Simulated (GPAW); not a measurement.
# Alpha-Ga2S3 ferroelectric layer monolayer in an electric field, part 2 of 2

How does alpha-Ga2S3 ferroelectric layer monolayer screen a perpendicular field?

GPAW 26.7.0; GPAW, PAW setups; layer in a repeated cell with vacuum, relaxation of atoms and in-plane cell (the session's first sound run).

So far. Step 5 (Field on): The dipole is now -0.142 e Å, against -0.094 in the run without a field.

## Step 7: In a field

Level of this step: GPAW, PAW setups; slab in vacuum (GPAW).

The input, run.py:

```python
import json
import numpy as np
from ase import Atoms
from gpaw import GPAW, PW
from gpaw.external import ConstantElectricField

slab = Atoms(
    ['S', 'Ga', 'S', 'Ga', 'S'],
    positions=[
        [0.00000, -0.00000, 7.00000],
        [-0.00000, 2.10989, 8.06498],
        [-0.00000, 2.10989, 10.30453],
        [1.82722, 1.05494, 11.83906],
        [-0.00000, 0.00000, 12.98972]],
    cell=[[3.65444, -0.0, 0.0], [-1.82722, 3.16484, 0.0], [0.0, 0.0, 19.9897]],
    pbc=[True, True, False])

slab.calc = GPAW(mode=PW(400), xc='PBE', kpts={'size': (9, 9, 1), 'gamma': True},
                 occupations={'name': 'fermi-dirac', 'width': 0.05}, nbands='200%',
                 convergence={'density': 1e-05}, maxiter=200,
                 poissonsolver={'dipolelayer': 'xy'},
                 external=ConstantElectricField(0.05, [0, 0, 1]),
                 symmetry={'tolerance': 1e-3}, txt='slab.txt')
result = {}
energy = slab.get_potential_energy()
fermi = slab.calc.get_fermi_level()
v = slab.calc.get_electrostatic_potential().mean((0, 1)) - fermi
n = slab.calc.get_pseudo_density().mean((0, 1))
L = slab.cell[2, 2]
z = np.arange(len(v)) * L / len(v)
low, high = slab.positions[:, 2].min(), slab.positions[:, 2].max()
below, above = np.interp([low - 4.8, high + 4.8], z, v)
slopes = [np.interp(x, z, np.gradient(v, z)) for x in (low - 4.8, high + 4.8)]
eps = np.array([[slab.calc.get_eigenvalues(k, s) for k in range(len(slab.calc.get_ibz_k_points()))]
                for s in range(slab.calc.get_number_of_spins())]) - fermi
top, bottom = eps[eps < 0].max(), eps[eps > 0].min()
dipole = slab.get_dipole_moment()[2]
print(f'energy {energy:.4f} eV, Fermi level {fermi:.4f} eV, dipole {dipole:.5f} e A')
print(f'potential 4.8 A off the faces, from the Fermi level: lower {below:.4f} eV, upper {above:.4f} eV')
print(f'slope of the potential there: lower {slopes[0]:.5f}, upper {slopes[1]:.5f} eV/A')
print(f'nearest levels on the mesh: {top:.4f} and {bottom:.4f} eV')
print('magnetic moment', round(slab.get_magnetic_moment(), 3))
result.update(energy=energy, fermi=fermi, dipole=dipole, below=below, above=above, slopes=slopes, edges=[top, bottom],
              z=z.tolist(), v=v.tolist(), n=n.tolist(), positions=slab.positions.tolist(),
              forces=slab.get_forces(apply_constraint=False).tolist(), moments=slab.get_magnetic_moments().tolist())
json.dump(result, open('result.json', 'w'))
```

Run with:

```bash
$ OMP_NUM_THREADS=1 OPENBLAS_NUM_THREADS=1 python run.py
```

What it wrote:

```text
energy -21.0755 eV, Fermi level -0.6482 eV, dipole -0.06995 e A
potential 4.8 A off the faces, from the Fermi level: lower 4.7478 eV, upper 5.8426 eV
slope of the potential there: lower -0.00002, upper -0.00006 eV/A
nearest levels on the mesh: -0.8547 and 0.7337 eV
magnetic moment 0.0
```

It took 50 s on 1 thread of AMD EPYC 7B13 (Zen 3), shared host; peak memory 0.29 GiB.

Electrostatic potential energy of an electron (without an applied field's), less the Fermi level, planar mean against z:

z (Å), electrostatic potential energy of an electron (without an applied field's), less the Fermi level, planar mean (eV) and a bar from the least value:
```
      0.0        5.3 #############################
      0.5        4.7 ############################
      1.0        4.7 ############################
      1.5        4.7 ############################
      2.0        4.7 ############################
      2.5        4.7 ############################
      3.0        4.7 ############################
      3.5        4.7 ############################
      4.0        4.7 ############################
      4.5        4.7 ############################
      5.0        4.7 ############################
      5.5        4.4 ############################
      6.0        2.9 ##########################
      6.5       -3.4 #################
      7.0      -15.4 
      7.5       -9.7 ########
      8.0      -11.1 ######
      8.5       -5.4 ##############
      9.0        0.9 #######################
      9.5        1.3 ########################
     10.0       -7.0 ############
     10.5      -10.3 #######
     11.0       -2.6 ##################
     11.5       -6.6 ############
     12.0       -9.4 ########
     12.5       -7.4 ###########
     13.0      -13.8 ##
     13.5       -2.0 ###################
     14.0        4.1 ############################
     14.5        5.5 #############################
     15.0        5.8 ##############################
     15.5        5.8 ##############################
     16.0        5.8 ##############################
     16.5        5.8 ##############################
     17.0        5.8 ##############################
     17.5        5.8 ##############################
     18.0        5.8 ##############################
     18.5        5.8 ##############################
     19.0        5.8 ##############################
     19.5        5.8 ##############################
```

## Step 8: In a field

Changes to run.py since step 7:

```diff
@@ -21,3 +21,3 @@
                  poissonsolver={'dipolelayer': 'xy'},
-                 external=ConstantElectricField(0.05, [0, 0, 1]),
+                 external=ConstantElectricField(0.1, [0, 0, 1]),
                  symmetry={'tolerance': 1e-3}, txt='slab.txt')
```

What it wrote:

```text
energy -21.0727 eV, Fermi level -0.6497 eV, dipole -0.04591 e A
potential 4.8 A off the faces, from the Fermi level: lower 4.9373 eV, upper 5.6559 eV
slope of the potential there: lower -0.00002, upper -0.00005 eV/A
nearest levels on the mesh: -0.8465 and 0.7251 eV
magnetic moment 0.0
```

The job ended after 50 s (1 thread; peak memory 0.29 GiB).

The dipole is now -0.0459 e Å, against -0.094 in the run without a field.

## Step 9: Field on

Changes to run.py since step 8:

```diff
@@ -21,3 +21,3 @@
                  poissonsolver={'dipolelayer': 'xy'},
-                 external=ConstantElectricField(0.1, [0, 0, 1]),
+                 external=ConstantElectricField(0.2, [0, 0, 1]),
                  symmetry={'tolerance': 1e-3}, txt='slab.txt')
```

What it wrote:

```text
energy -21.0705 eV, Fermi level -0.6540 eV, dipole 0.00222 e A
potential 4.8 A off the faces, from the Fermi level: lower 5.3186 eV, upper 5.2839 eV
slope of the potential there: lower -0.00001, upper -0.00003 eV/A
nearest levels on the mesh: -0.8292 and 0.7083 eV
magnetic moment 0.0
```

It took 50 s on 1 thread; peak memory 0.29 GiB.

The dipole is now 0.00222 e Å, against -0.094 in the run without a field.

## Step 10: In a field

Changes to run.py since step 9:

```diff
@@ -21,3 +21,3 @@
                  poissonsolver={'dipolelayer': 'xy'},
-                 external=ConstantElectricField(0.2, [0, 0, 1]),
+                 external=ConstantElectricField(0.3, [0, 0, 1]),
                  symmetry={'tolerance': 1e-3}, txt='slab.txt')
```

What it wrote:

```text
energy -21.0731 eV, Fermi level -0.6590 eV, dipole 0.05037 e A
potential 4.8 A off the faces, from the Fermi level: lower 5.7012 eV, upper 4.9127 eV
slope of the potential there: lower -0.00000, upper -0.00002 eV/A
nearest levels on the mesh: -0.8117 and 0.6910 eV
magnetic moment 0.0
```

Run time: 51 s. Hardware: 1 thread; peak memory 0.29 GiB.

The electrostatic potential energy of an electron (without an applied field's), less the Fermi level, planar mean by z:

z (Å), electrostatic potential energy of an electron (without an applied field's), less the Fermi level, planar mean (eV) and a bar from the least value:
```
      0.0        5.3 #############################
      0.5        5.7 ##############################
      1.0        5.7 ##############################
      1.5        5.7 ##############################
      2.0        5.7 ##############################
      2.5        5.7 ##############################
      3.0        5.7 ##############################
      3.5        5.7 ##############################
      4.0        5.7 ##############################
      4.5        5.7 ##############################
      5.0        5.6 ##############################
      5.5        5.3 #############################
      6.0        3.8 ###########################
      6.5       -2.6 ##################
      7.0      -14.7 
      7.5       -9.1 ########
      8.0      -10.7 ######
      8.5       -5.0 ##############
      9.0        1.1 #######################
      9.5        1.4 ########################
     10.0       -7.0 ###########
     10.5      -10.4 ######
     11.0       -2.8 #################
     11.5       -7.0 ###########
     12.0       -9.9 #######
     12.5       -8.0 ##########
     13.0      -14.5 
     13.5       -2.7 ##################
     14.0        3.2 ##########################
     14.5        4.6 ############################
     15.0        4.8 #############################
     15.5        4.9 #############################
     16.0        4.9 #############################
     16.5        4.9 #############################
     17.0        4.9 #############################
     17.5        4.9 #############################
     18.0        4.9 #############################
     18.5        4.9 #############################
     19.0        4.9 #############################
     19.5        4.9 #############################
```

The dipole is now 0.0504 e Å, against -0.094 in the run without a field.

## Step 11: The series

The members are put on one axis.

This step: induced dipole against applied field (GPAW 26.7.0).

Table of dipole along the normal by field:

| field (V/Å) | dipole along the normal (e·Å) |
| --- | --- |
| -0.200 | -0.190 |
| -0.100 | -0.142 |
| -0.050 | -0.118 |
| 0.000 | -0.0943 |
| 0.050 | -0.0699 |
| 0.100 | -0.0459 |
| 0.200 | 0.00222 |
| 0.300 | 0.0504 |

## Step 12: A changed run

One more run, with changed settings.

This step: GPAW, PAW setups; slab in vacuum (GPAW 26.7.0).

Changes to run.py since step 10:

```diff
@@ -4,3 +4,2 @@
 from gpaw import GPAW, PW
-from gpaw.external import ConstantElectricField
 
@@ -15,3 +14,3 @@
     cell=[[3.65444, -0.0, 0.0], [-1.82722, 3.16484, 0.0], [0.0, 0.0, 19.9897]],
-    pbc=[True, True, False])
+    pbc=[True, True, True])
 
@@ -19,5 +18,4 @@
                  occupations={'name': 'fermi-dirac', 'width': 0.05}, nbands='200%',
-                 convergence={'density': 1e-05}, maxiter=200,
+                 convergence={'density': 1e-05}, maxiter=75,
                  poissonsolver={'dipolelayer': 'xy'},
-                 external=ConstantElectricField(0.3, [0, 0, 1]),
                  symmetry={'tolerance': 1e-3}, txt='slab.txt')
```

What it wrote:

```text
AssertionError
```

It took 1.2 s on 1 thread; peak memory 0.13 GiB.

The input was rejected at the start.

The fault put into the input: a dipole layer in a cell that repeats along the normal (pbc_z = true).

## Step 13: Results

| Property | Result |
| --- | --- |
| work function, upper and lower face (Fermi level placed in the gap by the smearing) | 6.029 and 4.558 eV |
| ionisation energy from the upper face (highest filled level on the mesh) | 6.89 eV |
| electron affinity from the upper face (lowest empty Kohn-Sham level on the mesh) | 5.29 eV |
| dipole along the normal | -0.0943 e Å |
| induced dipole per field | 0.481 e Å per V/Å |
| out-of-plane polarisability per area, α/(ε0 A) | 7.52 Å |

**Reading.** The field induces 0.481 e Å per V/Å, a polarisable thickness α/(ε0 A) of 7.52 Å beside 5.99 Å between the outermost nuclei. A perfect conductor would give the distance between its two image planes; a dielectric of thickness t gives t(1 - 1/ε). The two faces differ by 1.5 eV, the step that the slab's dipole makes (e p/(ε0 A) gives 1.5 eV), so the dipole layer is needed. The levels nearest the Fermi level on the mesh lie 1.61 eV apart, so the slab is gapped there: the smearing puts the Fermi level inside the gap, and from either face the ionisation energy is the work function plus 0.86 eV. Both are Kohn-Sham levels on the mesh, and semilocal gaps are too small, so the affinity tends to come out too large and the ionisation energy too small. The induced dipole is linear in the field over this range. The relaxation of atoms and cell ran in a fully periodic cell without the dipole layer, so the atoms of this polar layer felt a small spurious field. The layer's cell and atoms come from the relaxation; spin-orbit coupling and temperature are left out.

[Logs are printed without paths, hosts, clocks, repeated set-up lines and the standing remarks that a program may print on its own settings, such as how far it seeks lower states.]

[Hosts, paths, dates, database ids (printed as entryN), source tags and the programs' standing remarks are cut or masked in the printed files.]
